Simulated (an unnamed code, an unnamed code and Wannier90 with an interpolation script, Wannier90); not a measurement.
# From a coarse GW mesh to bands everywhere: BaTiO3 (Pm-3m), part 2 of 3

Aim: the G0W0 bands of BaTiO3 (Pm-3m) along the symmetry lines, with the gap off the mesh.

unnamed code; LDA, Wannier functions and G0W0, plane waves, PAW. Known limits of the many-body steps: not at the basis limit; no spin-orbit coupling; coarse k mesh.

So far. Step 2 (LDA bands): The gap is indirect, with the least direct gap 0.10 eV higher.

### 4. Wannier functions by Wannier90 (O:2p Ti:3d) on 8×8×8

Localised functions give a small Hamiltonian that interpolates between mesh points at no cost.

This step: maximally localised Wannier functions from the overlaps of LDA states (plane waves, PAW).

w.win reads:

```
num_iter = 1200
conv_tol = 1.0e-8
conv_window = 5
dis_num_iter = 4000
dis_conv_tol = 1.0e-8
dis_mix_ratio = 0.7
write_hr = true
use_ws_distance = false
num_print_cycles = 50
! dft wannier90 interface
! projections by site (counted from 0) and shell: 2 2P, 3 2P, 4 2P, 1 3D
! states of the run's bands (counted from 1): 1-31
num_bands = 31
num_wann  = 14
dis_win_min = 5.24
dis_win_max = 18.59
dis_froz_min = 5.24
dis_froz_max = 13.79
guiding_centres = true

begin unit_cell_cart
Ang
                    4.006                      0.0                      0.0
                      0.0                    4.006                      0.0
                      0.0                      0.0                    4.006
end unit_cell_cart

begin atoms_frac
Ba                       0.5                      0.5                      0.5
Ti                       0.0                      0.0                      0.0
O                        0.5                      0.0                      0.0
O                        0.0                      0.5                      0.0
O                        0.0                      0.0                      0.5
end atoms_frac

mp_grid = 8 8 8

[... the mesh's points ...]
```

Command:

```console
$ OMP_NUM_THREADS=1 mpirun -n 8 wannier90.x w > wannier90.x.log
```

Numbers of over 12 decimals in the logs are rounded to 6 here.

What it wrote:

```text
TEM
                                    ------

                              Lattice Vectors (Ang)
                    a_1     4.006000   0.000000   0.000000
                    a_2     0.000000   4.006000   0.000000
                    a_3     0.000000   0.000000   4.006000

                   Unit Cell Volume:      64.28843  (Ang^3)

                        Reciprocal-Space Vectors (Ang^-1)
                    b_1     1.568444   0.000000   0.000000
                    b_2     0.000000   1.568444   0.000000
                    b_3     0.000000   0.000000   1.568444

 *----------------------------------------------------------------------------*
 |   Site       Fractional Coordinate          Cartesian Coordinate (Ang)     |
 +----------------------------------------------------------------------------+
 | ba   1   0.50000   0.50000   0.50000   |    2.00300   2.00300   2.00300    |
 | ti   1   0.00000   0.00000   0.00000   |    0.00000   0.00000   0.00000    |
 | o    1   0.50000   0.00000   0.00000   |    2.00300   0.00000   0.00000    |
 | o    2   0.00000   0.50000   0.00000   |    0.00000   2.00300   0.00000    |
 | o    3   0.00000   0.00000   0.50000   |    0.00000   0.00000   2.00300    |
 *----------------------------------------------------------------------------*
                                ------------
                                K-POINT GRID
                                ------------

             Grid size =  8 x  8 x  8      Total points =  512

 *---------------------------------- MAIN ------------------------------------*
 |  Number of Wannier Functions               :                14             |
 |  Number of Objective Wannier Functions     :                14             |
 |  Number of input Bloch states              :                31             |
 |  Output verbosity (1=low, 5=high)          :                 1             |
 |  Timing Level (1=low, 5=high)              :                 1             |
 |  Optimisation (0=memory, 3=speed)          :                 3             |
 |  Length Unit                               :               Ang             |
 |  Post-processing setup (write *.nnkp)      :                 F             |
 |  Using Gamma-only branch of algorithms     :                 F             |
 *----------------------------------------------------------------------------*
 *------------------------------- WANNIERISE ---------------------------------*
 |  Total number of iterations                :              1200             |
 |  Number of CG steps before reset           :                 5             |
 |  Trial step length for line search         :             2.000             |
 |  Convergence tolerence                     :         0.100E-07             |
 |  Convergence window                        :                 5             |
 |  Iterations between writing output         :                50             |
 |  Iterations between backing up to disk     :               100             |
 |  Write r^2_nm to file                      :                 F             |
 |  Write xyz WF centres to file              :                 F             |
 |  Write on-site energies <0n|H|0n> to file  :                 F             |
 |  Use guiding centre to control phases      :                 T             |
 |  Use phases for initial projections        :                 F             |
 |  Iterations before starting guiding centres:                 0             |
 |  Iterations between using guiding centres  :                 1             |
 *----------------------------------------------------------------------------*
 *------------------------------- DISENTANGLE --------------------------------*
 |  Using band disentanglement                :                 T             |
 |  Total number of iterations                :              4000             |
 |  Mixing ratio                              :             0.700             |
 |  Convergence tolerence                     :         1.000E-08             |
 |  Convergence window                        :                 3             |
 *----------------------------------------------------------------------------*
 *-------------------------------- PLOTTING ----------------------------------*
 |  Plotting Hamiltonian in WF basis          :                 T             |
 *----------------------------------------------------------------------------*

 *---------------------------------- K-MESH ----------------------------------*
 +----------------------------------------------------------------------------+
 |                    Distance to Nearest-Neighbour Shells                    |
 |                    ------------------------------------                    |
 |          Shell             Distance (Ang^-1)          Multiplicity         |
 |          -----             -----------------          ------------         |
 |             1                   0.196055                      6            |
 |             2                   0.277264                     12            |
 |             3                   0.339578                      8            |
 |             4                   0.392111                      6            |
 |             5                   0.438393                     24            |
[...]
|             2         0.000000    0.196055    0.000000                     |
 |             3         0.196055    0.000000    0.000000                     |
 +----------------------------------------------------------------------------+

 Starting a new Wannier90 calculation ...

 Reading overlaps from w.mmn    : dft wannier90 interface

 Reading projections from w.amn : dft wannier90 interface

 *------------------------------- DISENTANGLE --------------------------------*
 +----------------------------------------------------------------------------+
 |                              Energy  Windows                               |
 |                              ---------------                               |
 |                   Outer:    5.24000  to   18.59000  (eV)                   |
 |                   Inner:    5.24000  to   13.79000  (eV)                   |
 +----------------------------------------------------------------------------+
   Number of target bands to extract:   14

                   Unitarised projection of Wannier functions
                   ------------------------------------------
   A_mn = <psi_m|g_n> --> S = A.A^+ --> U = S^-1/2.A
   In dis_project... done
   Using an inner window (linner = T)
   In dis_proj_froz... done

                   Extraction of optimally-connected subspace
                   ------------------------------------------
 +---------------------------------------------------------------------+<-- DIS
 |  Iter     Omega_I(i-1)      Omega_I(i)      Delta (frac.)           |<-- DIS
 +---------------------------------------------------------------------+<-- DIS
       1      14.85157816      14.69683248       1.053E-02              <-- DIS
       2      14.70702461      14.67254925       2.350E-03              <-- DIS
       3      14.67878154      14.65972494       1.300E-03              <-- DIS
      50      14.60082666      14.60078891       2.585E-06              <-- DIS
     100      14.60067693      14.60067616       5.223E-08              <-- DIS

             <<<      Delta < 1.000E-08  over  3 iterations     >>>
             <<< Disentanglement convergence criteria satisfied >>>

        Final Omega_I    14.60067600 (Ang^2)

 +----------------------------------------------------------------------------+

 Writing checkpoint file w.chk... done

 *------------------------------- WANNIERISE ---------------------------------*
 +--------------------------------------------------------------------+<-- CONV
 | Iter  Delta Spread     RMS Gradient      Spread (Ang^2)            |<-- CONV
 +--------------------------------------------------------------------+<-- CONV

 ------------------------------------------------------------------------------
 Initial State
  WF centre and spread    1  (  2.003000, -0.000000, -0.000000 )     1.34629874
  WF centre and spread    2  (  2.003000,  0.000000,  0.000000 )     0.83636326
  WF centre and spread    3  (  2.003000,  0.000000, -0.000000 )     1.34629874
  WF centre and spread    4  ( -0.000000,  2.003000,  0.000000 )     1.34629874
  WF centre and spread    5  ( -0.000000,  2.003000, -0.000000 )     1.34629874
  WF centre and spread    6  (  0.000000,  2.003000,  0.000000 )     0.83636326
  WF centre and spread    7  ( -0.000000, -0.000000,  2.003000 )     0.83636326
  WF centre and spread    8  (  0.000000, -0.000000,  2.003000 )     1.34629874
  WF centre and spread    9  ( -0.000000,  0.000000,  2.003000 )     1.34629874
  WF centre and spread   10  ( -0.000000,  0.000000, -0.000000 )     0.71158493
[...]
Sum of centres and spreads (  6.009000,  6.009000,  6.009000 )    15.07094488

      0     0.151E+02     0.0000000000       15.0709448794       0.77  <-- CONV
        O_D=      0.0000000 O_OD=      0.4702689 O_TOT=     15.0709449 <-- SPRD
 ------------------------------------------------------------------------------
 Cycle:      1
[...]
Sum of centres and spreads (  6.009000,  6.009000,  6.009000 )    15.00969267

      1    -0.613E-01     0.1079551084       15.0096926733       0.79  <-- CONV
        O_D=      0.0000000 O_OD=      0.4090167 O_TOT=     15.0096927 <-- SPRD
 Delta: O_D=  0.1141226E-19 O_OD= -0.6125221E-01 O_TOT= -0.6125221E-01 <-- DLTA
 ------------------------------------------------------------------------------

             <<<     Delta < 1.000E-08  over  5 iterations     >>>
             <<< Wannierisation convergence criteria satisfied >>>

 Final State
[...]
WF centre and spread   10  ( -0.000000,  0.000000, -0.000000 )     0.71830729
  WF centre and spread   11  ( -0.000000,  0.000000, -0.000000 )     1.00340511
  WF centre and spread   12  (  0.000000, -0.000000,  0.000000 )     1.00340511
  WF centre and spread   13  ( -0.000000,  0.000000,  0.000000 )     0.71830789
  WF centre and spread   14  ( -0.000000, -0.000000,  0.000000 )     1.00340516
  Sum of centres and spreads (  6.009000,  6.009000,  6.009000 )    14.88374272

         Spreads (Ang^2)       Omega I      =    14.600676004
        ================       Omega D      =     0.000000000
                               Omega OD     =     0.283066717
    Final Spread (Ang^2)       Omega Total  =    14.883742721
 ------------------------------------------------------------------------------

 Writing checkpoint file w.chk... done

 *---------------------------------------------------------------------------*
 |                               PLOTTING                                    |
 *---------------------------------------------------------------------------*

 All done: wannier90 exiting
```

Numbers from this step:

```yaml
gauge_invariant_spread: 14.60 Å²
diagonal_spread: 0 Å²
off_diagonal_spread: 0.2831 Å²
total_spread: 14.88 Å²
disentanglement_steps: 127
r_m_s_interpolation_error: 1.57e-4 eV
r_m_s_error_near_the_gap: 1.55e-4 eV
```

Near the gap the model misses directly solved bands by 0.2 meV r.m.s. and by 1 meV at most in the window tested. This tests the starting bands, not the corrections carried with them.

Wannier functions, by row:

```tsv
function	x (Å)	y (Å)	z (Å)	spread (Å²)	nearest atom	distance (Å)
1	2.003	0	0	1.332	O3	0
2	2.003	0	0	0.815	O3	0
3	2.003	0	0	1.332	O3	0
4	0	2.003	0	1.332	O4	0
5	0	2.003	0	1.332	O4	0
6	0	2.003	0	0.815	O4	0
7	0	0	2.003	0.815	O5	0
8	0	0	2.003	1.332	O5	0
9	0	0	2.003	1.332	O5	0
10	0	0	0	0.718	Ti2	0
11	0	0	0	1.003	Ti2	0
12	0	0	0	1.003	Ti2	0
13	0	0	0	0.718	Ti2	0
14	0	0	0	1.003	Ti2	0
```

Frozen up to 3.90 eV; above it the model need not follow the bands. Electronic bands along the path, in eV, zero at the valence-band top:

```tsv
point	band 17	band 18	band 19	band 20	band 21	band 22	band 23	band 24
Γ	-1.12	-0.10	-0.10	-0.10	1.70	1.70	1.70	3.97
halfway	-1.55	-1.21	-0.44	-0.44	1.77	2.68	2.68	3.97
X	-1.84	-1.84	-0.68	-0.68	1.83	3.47	3.47	3.97
halfway	-1.36	-1.28	-1.08	-0.48	2.73	3.48	3.60	4.64
M	-1.71	-0.83	-0.83	-0.05	3.49	3.49	3.91	4.86
halfway	-1.48	-1.01	-0.93	-0.45	2.63	2.78	3.02	4.53
Γ	-1.12	-0.10	-0.10	-0.10	1.70	1.70	1.70	3.97
halfway	-2.33	-0.69	-0.69	-0.59	3.13	3.15	3.15	5.94
R	-2.35	0.00	0.00	0.00	4.16	4.16	4.16	7.71
halfway	-2.15	-0.89	-0.58	-0.49	3.25	3.68	3.71	5.91
X	-1.84	-1.84	-0.68	-0.68	1.83	3.47	3.47	3.97
jump to R	-2.35	0.00	0.00	0.00	4.16	4.16	4.16	7.71
halfway	-2.45	-0.51	-0.51	-0.02	3.80	3.80	4.03	6.39
M	-1.71	-0.83	-0.83	-0.05	3.49	3.49	3.91	4.86
```

The same for Kohn-Sham, solved directly:

```tsv
point	band 17	band 18	band 19	band 20	band 21	band 22	band 23	band 24
Γ	-1.12	-0.10	-0.10	-0.10	1.70	1.70	1.70	3.97
X	-1.84	-1.84	-0.68	-0.68	1.83	3.47	3.47	3.97
M	-1.71	-0.83	-0.83	-0.05	3.49	3.49	3.90	4.82
Γ	-1.12	-0.10	-0.10	-0.10	1.70	1.70	1.70	3.97
R	-2.35	0.00	0.00	0.00	4.16	4.16	4.16	6.77
X	-1.84	-1.84	-0.68	-0.68	1.83	3.47	3.47	3.97
R	-2.35	0.00	0.00	0.00	4.16	4.16	4.16	6.77
M	-1.71	-0.83	-0.83	-0.05	3.49	3.49	3.90	4.82
```

### 5. G0W0 at every point of the mesh: 4×4×4 mesh, 268 empty bands, screening to 150 eV

G0W0 replaces the xc potential by the self-energy, built once from these orbitals. Only a window of levels is corrected, while the sums run over the empty bands that the input names.

This step: G0W0 on LDA, plane waves, PAW.

input.yaml reads:

```yaml
crystal:
  lattice:
    - [4.006, 0.0, 0.0]
    - [0.0, 4.006, 0.0]
    - [0.0, 0.0, 4.006]
  atoms:
    - { symbol: Ba, position: [0.5, 0.5, 0.5] }
    - { symbol: Ti, position: [0.0, 0.0, 0.0] }
    - { symbol: O, position: [0.5, 0.0, 0.0] }
    - { symbol: O, position: [0.0, 0.5, 0.0] }
    - { symbol: O, position: [0.0, 0.0, 0.5] }
kpoints:
  mp_grid: { grid: [4, 4, 4] }
hamiltonian:
  xc: lda
scf:
  occupations: { method: fixed }
gw:
  n_empty_bands: 268
  ecut_chi: 150.0
  qp_bands: [v9, c3]
  screening: { model: contour_deformation }
```

Command:

```console
$ dft run input.yaml --threads 8 --pin off --max-ram 18432MiB --backend cpu --events-out ev --progress --plain --runs-dir out
```

What it wrote:

```text
[...]
Crystal: 5 atoms, lattice volume = 64.288 Å³
Basis set: ecut = 420 eV, 1237 PW (Γ)
Bands: 25, of which v1, the nominal top of the filled ones, is band 20 counted from 1 (19 counted from 0)
Symmetry: 48 space group operations
[...]
k-points: 10 of 64
[...]
SCF iter   1: F=—  HF=-9904.418001 eV  |F-HF|=—  |Δ(HF+E_count)|=         —  Δρ=1.83e-2  dr2=2.08e-1  ethr=1.77e-3  ⟨swp⟩=4.3  Hψ=1053  notcnv=0  defer=21
[...]
SCF iter   8: F=-9904.374895 eV  HF=-9904.374895 eV  |F-HF|=1.00e-10  |Δ(HF+E_count)|=   2.34e-8  Δρ=9.91e-7  dr2=6.72e-10  ethr=2.50e-10  ⟨swp⟩=8.8  Hψ=1053  notcnv=0
SCF 1 converged in 8 iterations: F = -9904.374895 eV  dr2 = 6.72e-10
[...]
G₀W₀ screening: q 1/10
[... further progress lines ...]
SCF converged after 8 iterations
Free energy (F): -9904.374895 eV
[...]
Internal energy: -9904.374895 eV  (E = F + TS)
E sigma→0 (E₀):  -9904.374895 eV
Fermi energy:    9.888455 eV
[...]
--- Band table (eV; the first three rows and the last of 10) ---
  k-point 0: bands = [... 16 lower, 8.7651, 9.7838, 9.7838, 9.7838, 11.5904, 11.5904, 11.5904, 13.8566, ... 1 higher]
  k-point 1: bands = [... 16 lower, 8.3403, 8.6779, 9.4496, 9.4496, 11.6545, 12.5688, 12.5688, 13.8600, ... 1 higher]
  k-point 2: bands = [... 16 lower, 8.0498, 8.0498, 9.2093, 9.2093, 11.7211, 13.3597, 13.3597, 13.8625, ... 1 higher]
  k-point 9: bands = [... 16 lower, 7.5355, 9.8885, 9.8885, 9.8885, 14.0448, 14.0448, 14.0448, 16.6560, ... 1 higher]
--- G₀W₀: contour deformation, 7 samples at zero and on the imaginary axis and 2 off it, 64 q-points, 268 empty bands' worth ---
  eigenvalues of the whole cell's RPA ε∞ on this k-mesh (on a slab, of 1 + 4πα/V) = 7.2718, 7.2718, 7.2718; static W/v taken at q = 0 is 0.137518
  bands read: the sum over 288 bands ends inside a degenerate multiplet in 3 slots, whose members it reads at an even weight; the widest, k=0: bands 287 to 289 (counted from 1) at 2/3 each
  `?` marks the rows in doubt; gw_qp.tsv's column doubts and the gw_qp event give each row's grounds
    ik  band        ε_KS         Σx   Σc(E_QP)       V_xc       Z   E_QP_lin       E_QP  E_QP is
     0    12      7.6152   -25.3032     4.8146   -20.1322  0.6922     7.2535     7.2588  root
     0    13      7.6152   -25.3032     4.8146   -20.1322  0.6922     7.2535     7.2588  root
     0    14      7.6152   -25.3032     4.8146   -20.1322  0.6922     7.2535     7.2588  root
     0    15      8.7651   -24.5592     4.7338   -19.5799  0.6892     8.5177     8.5197  root
     0    16      8.7651   -24.5592     4.7338   -19.5799  0.6892     8.5177     8.5197  root
     0    17      8.7651   -24.5592     4.7338   -19.5799  0.6892     8.5177     8.5197  root
     0    18      9.7838   -25.9645     4.3407   -21.4124  0.7157     9.5714     9.5724  root
     0    19      9.7838   -25.9645     4.3407   -21.4124  0.7157     9.5714     9.5724  root
     0    20      9.7838   -25.9645     4.3407   -21.4124  0.7157     9.5714     9.5724  root
     0    21     11.5904   -12.5945    -6.6808   -20.5915  0.7265    12.9550    12.9066  root
     0    22     11.5904   -12.5945    -6.6808   -20.5915  0.7265    12.9550    12.9066  root
     0    23     11.5904   -12.5945    -6.6808   -20.5915  0.7265    12.9550    12.9066  root
     1    12      6.7370   -25.1456     4.8044   -20.1068  0.6683     6.4999     6.5027  root
     1    13      7.4255   -24.7447     4.8945   -19.5163  0.6790     7.0863     7.0917  root
[...]
4    13      6.4679   -22.8060     5.0311   -17.6965  0.5742     6.3889     6.3895  root ?
[...]
7    13      6.5893   -22.9238     4.8742   -17.9597  0.5857     6.4985     6.4994  root ?
[...]
9    19      9.8885   -25.7560     4.6608   -20.8926  0.7045     9.6849     9.6859  root
     9    20      9.8885   -25.7560     4.6608   -20.8926  0.7045     9.6849     9.6859  root
     9    21     14.0448   -14.7009    -8.0333   -23.9814  0.6522    15.3702    15.2920  root
     9    22     14.0448   -14.7009    -8.0333   -23.9814  0.6522    15.3702    15.2920  root
     9    23     14.0448   -14.7009    -8.0333   -23.9814  0.6522    15.3702    15.2920  root
```

Elapsed: 33 s, on 8 threads; peak memory 1.3 GiB; 4 min of CPU time.

Numbers from this step:

* bands summed: 288
* RPA ε∞ on this mesh (eigenvalues): 7.272, 7.272, 7.272
* plane waves in the screening matrix: 257
* q-points in the mesh: 64
* G0W0 gap on the mesh: 3.221 eV
* k of the valence top: -0.5, -0.5, -0.5
* k of the conduction bottom: 0, 0, 0
* starting gap on the mesh: 1.702 eV
* Z at the valence top: 0.7045
* Z at the conduction bottom: 0.7265
* least direct G0W0 gap on the computed points: 3.334 eV

The gap on the mesh goes from 1.70 eV to 3.22 eV, a correction of +1.52 eV. Between the two edge states, bare exchange in place of the xc potential would open the gap by 12.86 eV, and correlation takes back 11.34 eV.

(Part 2 of 3 ends here.)

[Paths, hosts, dates, memory and timing lines, banners, echoed tables and standing remarks are left out of the program output.]

[Logs are printed without paths, hosts, clocks, repeated set-up lines and the standing remarks that a program may print on its own settings, such as how far it seeks lower states.]

[Runs of the session that timed out or met a known fault of the program may be left out.]

[Hosts, paths, dates, database ids (printed as entryN), source tags and the programs' standing remarks are cut or masked in the printed files.]
